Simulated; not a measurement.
# SiC/AlN/ZrB2: a contact from a semiconductor to a metal, part 2 of 5

Aim: where the metal's Fermi level sits in the semiconductor's gap in SiC/AlN/ZrB2, and what the stack passes. The semiconductor is SiC zinc blende(111), undoped, with its far face capped by hydrogen, and the metal is ZrB2 AlB2(0001), with AlN wurtzite(0001) between them (whole bilayers). After relaxation the nearest pair at the metal is Zr–Al at 3.10 Å, at a slant. The common net has a side of 3.097 Å, which strains the semiconductor by +0.0 %, the layer between by -1.1 % and the metal by -2.6 %, against typed lattice constants near PBE's. The first steps treat the bulk crystals alone.

PBE DFT, plane waves, PAW files (the session's first sound run).

So far. Step 2 (Layer spacing of the electrode, 6 atoms, electrode SiC …): Little changed from the start: no atom moved by 0.005 Å and no cell edge by 0.1 %.

## 4. Relaxation

System of this step: SiC/AlN/ZrB2. The cell holds 22 atoms: 3 C, 3 Si, 4 N, 4 Al, 3 Zr, 4 B and 1 H. Cell: a = 3.097 Å, b = 3.097 Å, c = 41.393 Å, α = 90.0°, β = 90.0°, γ = 120.0°. Vacuum lies along c.

The bonds at the contact set its dipole, and with it the barrier heights, so the interface is relaxed first in a short slab. The dipole correction removes the field between the unlike outer faces.

Input file input.yaml:

```yaml
crystal:
  lattice:
    - [3.097, 0.0, 0.0]
    - [-1.5485, 2.6820806755, 0.0]
    - [0.0, 0.0, 41.3933315741]
  atoms:
    - { symbol: C, position: [0.0, 0.0, 0.1932678452] }
    - { symbol: Si, position: [0.33333333, 0.66666667, 0.2085412424] }
    - { symbol: C, position: [0.33333333, 0.66666667, 0.2543614337] }
    - { symbol: Si, position: [0.66666667, 0.33333333, 0.2696348309] }
    - { symbol: C, position: [0.66666667, 0.33333333, 0.3154550223] }
    - { symbol: Si, position: [0.0, 0.0, 0.3307284194] }
    - { symbol: "N", position: [0.0, 0.0, 0.3759047782] }
    - { symbol: Al, position: [0.33333333, 0.66666667, 0.3903209102] }
    - { symbol: "N", position: [0.33333333, 0.66666667, 0.4369900831] }
    - { symbol: Al, position: [0.0, 0.0, 0.4514062151] }
    - { symbol: "N", position: [0.0, 0.0, 0.4980753881] }
    - { symbol: Al, position: [0.33333333, 0.66666667, 0.51249152] }
    - { symbol: "N", position: [0.33333333, 0.66666667, 0.559160693] }
    - { symbol: Al, position: [0.0, 0.0, 0.573576825] }
    - { symbol: Zr, position: [0.33333333, 0.66666667, 0.632073101] }
    - { symbol: B, position: [0.66666667, 0.33333333, 0.6757378644] }
    - { symbol: B, position: [0.0, 0.0, 0.6757378644] }
    - { symbol: Zr, position: [0.33333333, 0.66666667, 0.7194026279] }
    - { symbol: B, position: [0.66666667, 0.33333333, 0.7630673913] }
    - { symbol: B, position: [0.0, 0.0, 0.7630673913] }
    - { symbol: Zr, position: [0.33333333, 0.66666667, 0.8067321548] }
    - { symbol: H, position: [0.0, 0.0, 0.1666935165] }
kpoints:
  mp_grid: { grid: [8, 8, 1] }
scf:
  occupations: { method: fermi_dirac, width: 0.1 }
  max_iter: 150
hamiltonian:
  xc: pbe
efield:
  axis: 3
  dipole_correction: true
relax:
  f_tol: 0.04
  max_steps: 60
output:
  forces: true
```

On the command line:

```bash
$ dft run input.yaml --threads 4 --pin off --max-ram 10240MiB --backend cpu --events-out ev --progress --plain --runs-dir out
```

Numbers of over 12 decimals in the logs are rounded to 6 here.

What it wrote:

```text
[...]
Crystal: 22 atoms, lattice volume = 343.830 Å³
Basis set: ecut = 420 eV, 6691 PW (Γ), exchange–correlation on 48×48×576 points (8 copies of the dense FFT grid, shifted against one another)
Bands: 75, of which v1, the nominal top of the filled ones, is band 53 counted from 1 (52 counted from 0)
Symmetry: 6 space group operations
[...]
k-points: 10 of 64 (time reversal used)
[...]
SCF iter   1: F=—  HF=-19554.507242 eV  |F-HF|=—  |Δ(HF+E_count)|=         —  Δρ=6.98e-3  dr2=1.52e1  ethr=1.77e-3  p=-0.063 e·Å  D=-3.32e-2 V/Å  ΔV_dip=1.37 eV  dr2_dipole=1.03e1  V_vac-E_F(+/−)=5.45/4.11 eV  ⟨swp⟩=11.0  Hψ=4565  notcnv=0  defer=52
efield: sawtooth ramp at fractional position 0.9367 (placed from the atoms, in the widest stretch of the axis that holds none; the zero of the levels goes with the place), width 0.1000; the density the first Hamiltonian is built on has a dipole p = -0.063 e·Å; the dipole correction subtracts the counter field D = -3.32e-2 V/Å, which shifts the + side's vacuum level by +1.37 eV against the − side's; the planar-averaged density in the ramp window peaks in size at 4.9e-4 e/Å³
[...]
SCF iter   2: F=—  HF=-19561.087168 eV  |F-HF|=—  |Δ(HF+E_count)|=    6.58e0  Δρ=4.87e-2  dr2=9.95e2  ethr=1.77e-3  p=-0.018 e·Å  D=-9.37e-3 V/Å  ΔV_dip=0.39 eV  dr2_dipole=5.78e2  V_vac-E_F(+/−)=5.61/5.22 eV  ⟨swp⟩=9.4  Hψ=2245  notcnv=0  defer=114  recentre
[...]
SCF iter  16: F=-19553.684079 eV  HF=-19553.684112 eV  |F-HF|=3.31e-5  |Δ(HF+E_count)|=   5.41e-7  Δρ=1.69e-5  dr2=1.61e-5  ethr=3.81e-8  p=-0.106 e·Å  D=-5.60e-2 V/Å  ΔV_dip=2.32 eV  dr2_dipole=1.75e-5  V_vac-E_F(+/−)=4.51/2.19 eV  ⟨swp⟩=3.8  Hψ=2503  notcnv=0
WARN: efield: at this solve's end the planar-averaged density reaches 1.39e-4 e/Å³ inside the ramp window [0.9126, 0.0609] (bound 1e-5 e/Å³); the window's nearer edge stands 4.38 Å from this solve's nearest atom along the axis. Its work functions, free energy, forces, stress, dipole, levels and responses can be off, and this figure does not tell by how much. The cell may have no vacuum along `efield.axis`. A short vacuum, a low `basis.ecutwfc` or `basis.ecutrho_ratio` and negative occupations (`scf.occupations.method`) can put density there. See the manual's quickstart, § The vacuum guard
SCF 1 converged in 16 iterations: F = -19553.684079 eV  dr2 = 1.61e-5
[...]
relax step   1: F+E_penalty+E_count = -19553.68407910 eV  Δ(F+E_penalty+E_count) = +0.000e0 eV  max|allowed force component| = 1.217e0 eV/Å  Δτ_max = 0.0000 Å  (16 SCF iters, dr2 threshold 4.00e-5 eV, accepted)
[...]
SCF iter   1: F=—  HF=-19554.009855 eV  |F-HF|=—  |Δ(HF+E_count)|=         —  Δρ=8.82e-3  dr2=2.09e0  ethr=2.01e-3  p=-0.106 e·Å  D=-5.60e-2 V/Å  ΔV_dip=2.32 eV  dr2_dipole=1.14e-1  V_vac-E_F(+/−)=4.54/2.23 eV  ⟨swp⟩=1.0  Hψ=3076  notcnv=0  defer=64
efield: sawtooth ramp at fractional position 0.9367 (handed on by an earlier solve), width 0.1000; the density the first Hamiltonian is built on has a dipole p = -0.106 e·Å; the dipole correction subtracts the counter field D = -5.60e-2 V/Å, which shifts the + side's vacuum level by +2.32 eV against the − side's; the planar-averaged density in the ramp window peaks in size at 9.9e-5 e/Å³
[...]
SCF iter   2: F=—  HF=-19553.915371 eV  |F-HF|=—  |Δ(HF+E_count)|=   9.45e-2  Δρ=5.54e-3  dr2=3.35e-1  ethr=1.99e-3  p=-0.143 e·Å  D=-7.54e-2 V/Å  ΔV_dip=3.12 eV  dr2_dipole=2.73e-3  V_vac-E_F(+/−)=4.32/1.20 eV  ⟨swp⟩=4.5  Hψ=1604  notcnv=0  defer=73
[...]
SCF iter   7: F=-19553.839388 eV  HF=-19553.839399 eV  |F-HF|=1.11e-5  |Δ(HF+E_count)|=   1.56e-5  Δρ=3.57e-5  dr2=1.54e-5  ethr=8.81e-8  p=-0.115 e·Å  D=-6.06e-2 V/Å  ΔV_dip=2.51 eV  dr2_dipole=1.95e-6  V_vac-E_F(+/−)=4.50/2.00 eV  ⟨swp⟩=4.5  Hψ=2360  notcnv=0
[...]
SCF 2 converged in 7 iterations: F = -19553.839388 eV  dr2 = 1.54e-5
relax step   2: F+E_penalty+E_count = -19553.83938795 eV  Δ(F+E_penalty+E_count) = -1.553e-1 eV  max|allowed force component| = 8.281e-1 eV/Å  Δτ_max = 0.1912 Å  (7 SCF iters, dr2 threshold 9.25e-5 eV, accepted)
[...]
SCF iter   6: F=-19553.945808 eV  HF=-19553.945827 eV  |F-HF|=1.86e-5  |Δ(HF+E_count)|=   1.20e-5  Δρ=5.46e-5  dr2=2.17e-5  ethr=4.08e-8  p=-0.117 e·Å  D=-6.18e-2 V/Å  ΔV_dip=2.56 eV  dr2_dipole=9.52e-6  V_vac-E_F(+/−)=4.51/1.95 eV  ⟨swp⟩=5.0  Hψ=2505  notcnv=0
[...]
SCF 3 converged in 6 iterations: F = -19553.945808 eV  dr2 = 2.17e-5
relax step   3: F+E_penalty+E_count = -19553.94580803 eV  Δ(F+E_penalty+E_count) = -1.064e-1 eV  max|allowed force component| = 5.272e-1 eV/Å  Δτ_max = 0.1093 Å  (6 SCF iters, dr2 threshold 4.29e-5 eV, accepted)
[...]
relax step   4: F+E_penalty+E_count = -19553.95449340 eV  Δ(F+E_penalty+E_count) = -8.685e-3 eV  max|allowed force component| = 8.688e-1 eV/Å  Δτ_max = 0.0414 Å  (6 SCF iters, dr2 threshold 1.00e-4 eV, accepted)
[...]
relax step   5: F+E_penalty+E_count = -19553.97146727 eV  Δ(F+E_penalty+E_count) = -1.697e-2 eV  max|allowed force component| = 1.635e-1 eV/Å  Δτ_max = 0.0530 Å  (6 SCF iters, dr2 threshold 1.00e-4 eV, accepted)
[...]
relax step   6: F+E_penalty+E_count = -19553.97400856 eV  Δ(F+E_penalty+E_count) = -2.541e-3 eV  max|allowed force component| = 7.343e-2 eV/Å  Δτ_max = 0.0218 Å  (6 SCF iters, dr2 threshold 1.67e-6 eV, accepted)
SCF iter   1: F=—  HF=-19553.974056 eV  |F-HF|=—  |Δ(HF+E_count)|=         —  Δρ=4.84e-4  dr2=4.14e-3  ethr=1.18e-5  p=-0.117 e·Å  D=-6.17e-2 V/Å  ΔV_dip=2.55 eV  dr2_dipole=1.70e-3  V_vac-E_F(+/−)=4.50/1.95 eV  ⟨swp⟩=2.5  Hψ=1494  notcnv=0  defer=77
[...]
SCF iter   7: F=-19553.974216 eV  HF=-19553.974216 eV  |F-HF|=1.21e-9  |Δ(HF+E_count)|=   3.11e-8  Δρ=2.26e-6  dr2=3.80e-8  ethr=9.52e-11  p=-0.117 e·Å  D=-6.17e-2 V/Å  ΔV_dip=2.55 eV  dr2_dipole=1.81e-11  V_vac-E_F(+/−)=4.50/1.95 eV  ⟨swp⟩=5.0  Hψ=2534  notcnv=0
[...]
SCF 7 converged in 7 iterations: F = -19553.974216 eV  dr2 = 3.80e-8
relax step   7: F+E_penalty+E_count = -19553.97421617 eV  Δ(F+E_penalty+E_count) = -2.076e-4 eV  max|allowed force component| = 4.557e-3 eV/Å  Δτ_max = 0.0057 Å  (7 SCF iters, accepted)
SCF converged after 7 iterations
Free energy (F): -19553.974216 eV
[...]
Internal energy: -19553.869946 eV  (E = F + TS)
E sigma→0 (E₀):  -19553.922081 eV
Entropy (-TS):   -0.104271 eV (-4.740 meV/atom)
Fermi energy:    7.314284 eV
Dipole field:    D = -0.061701 V/Å  (p = -0.117240 e·Å, saw-weighted, corrected)
Work function:   Φ+ = 4.4995 eV (in doubt: plateau slope 1.5e-2 eV/Å)   Φ− = 1.9479 eV
Levels:          The Fermi level and band energies are counted from a zero that moves with the ramp; work functions are not
Vacuum region:   at the solve's end the planar-averaged density reaches 1.37e-4 e/Å³ inside the ramp window [0.9126, 0.0609] (bound 1e-5 e/Å³)
[...]
--- Forces (eV/Å), atoms counted from 1 ---
  atom   1  C      0.00000000    -0.00000000    -0.00069329
  atom   2  Si     0.00000000     0.00000000    -0.00138229
  atom   3  C      0.00000000    -0.00000000     0.00238536
  atom   4  Si     0.00000000     0.00000000    -0.00454744
  atom   5  C      0.00000000    -0.00000000     0.00354702
  atom   6  Si     0.00000000     0.00000000     0.00013365
  atom   7  N      0.00000000    -0.00000000    -0.00017495
  atom   8  Al     0.00000000     0.00000000     0.00357222
  atom   9  N      0.00000000     0.00000000     0.00015474
  atom  10  Al     0.00000000    -0.00000000     0.00143855
  atom  11  N      0.00000000    -0.00000000    -0.00198536
  atom  12  Al     0.00000000     0.00000000    -0.00410482
  atom  13  N      0.00000000     0.00000000    -0.00341835
  atom  14  Al    -0.00000000    -0.00000000     0.00402514
  atom  15  Zr     0.00000000    -0.00000000     0.00149091
  atom  16  B      0.00000000    -0.00000000    -0.00206016
  atom  17  B      0.00000000     0.00000000     0.00008155
  atom  18  Zr     0.00000000     0.00000000     0.00105440
  atom  19  B     -0.00000000    -0.00000000     0.00047977
  atom  20  B     -0.00000000     0.00000000     0.00082164
  atom  21  Zr    -0.00000000     0.00000000    -0.00027710
  atom  22  H      0.00000000     0.00000000    -0.00033145
  max |Σ_I F_I| component: 2.10e-4 eV/Å
--- Relaxed structure (7 steps of the walk, 7 accepted, 0 SCFs on fresh bases) ---
  F+E_penalty+E_count = -19553.97421617 eV   max|allowed force component| = 4.557e-3 eV/Å
  atoms:
    - { symbol: C, position: [1.9290132292957436e-17, -2.607341946757985e-17, 0.193727] }
    - { symbol: Si, position: [0.333333, 0.666667, 0.208075] }
    - { symbol: C, position: [0.333333, 0.666667, 0.253935] }
    - { symbol: Si, position: [0.666667, 0.333333, 0.268844] }
    - { symbol: C, position: [0.666667, 0.333333, 0.315051] }
    - { symbol: Si, position: [1.587049829343958e-17, -2.607341946757985e-17, 0.329192] }
    - { symbol: N, position: [1.3500841330432092e-17, -2.607341946757985e-17, 0.372985] }
    - { symbol: Al, position: [0.333333, 0.666667, 0.389350] }
    - { symbol: N, position: [0.333333, 0.666667, 0.434430] }
    - { symbol: Al, position: [1.760367171304647e-17, -2.607341946757985e-17, 0.450881] }
    - { symbol: N, position: [1.4921958432589423e-17, -2.607341946757985e-17, 0.495985] }
    - { symbol: Al, position: [0.333333, 0.666667, 0.512400] }
    - { symbol: N, position: [0.333333, 0.666667, 0.557479] }
    - { symbol: Al, position: [2.010194205674902e-17, -2.607341946757985e-17, 0.574510] }
    - { symbol: Zr, position: [0.333333, 0.666667, 0.635667] }
    - { symbol: B, position: [0.666667, 0.333333, 0.677727] }
    - { symbol: B, position: [2.205565945521957e-17, -2.6073419467579845e-17, 0.677811] }
    - { symbol: Zr, position: [0.333333, 0.666667, 0.721260] }
    - { symbol: B, position: [0.666667, 0.333333, 0.764779] }
    - { symbol: B, position: [2.1457976884391638e-17, -2.607341946757985e-17, 0.764792] }
    - { symbol: Zr, position: [0.333333, 0.666667, 0.806542] }
    - { symbol: H, position: [1.9042513137361667e-17, -2.607341946757985e-17, 0.167008] }
```

The job ended after 39 s (4 threads of Arm Neoverse V2, shared host; peak memory 0.98 GiB).

This run has no spin polarisation although its electron count is odd.

Step by step:

```csv
step,energy less that of the first step (eV),largest force component (eV/Å)
1,0.0000,1.2165
2,-0.1553,0.8281
3,-0.2617,0.5272
4,-0.2704,0.8688
5,-0.2874,0.1635
6,-0.2899,0.0734
7,-0.2901,0.0046
```

The run keeps the 6 symmetry operations that it works with, so distortions that break them were not tested.

The atoms that moved most (Å):

```csv
atom,dx,dy,dz,length
Zr15,0.000,0.000,0.149,0.149
N7,0.000,0.000,-0.121,0.121
N9,0.000,0.000,-0.106,0.106
N11,0.000,0.000,-0.087,0.087
B17,0.000,0.000,0.086,0.086
B16,0.000,0.000,0.082,0.082
Zr18,0.000,0.000,0.077,0.077
B20,0.000,0.000,0.071,0.071
```

This step gave:

| Property | Result |
| --- | --- |
| free energy | -19553.9742 eV |
| Fermi energy | 7.314 eV |

The largest force component on a free atom ends at 0.0046 eV/Å. At one or more of this run's solves the program warned of density in the dipole ramp over its bound, where dipole, forces and levels can be off.

(Part 2 of 5 ends here.)

[Logs are printed without paths, hosts, clocks, repeated set-up lines and the standing remarks that a program may print on its own settings, such as how far it seeks lower states.]

[Hosts, paths, dates, database ids (printed as entryN), source tags and the programs' standing remarks are cut or masked in the printed files.]
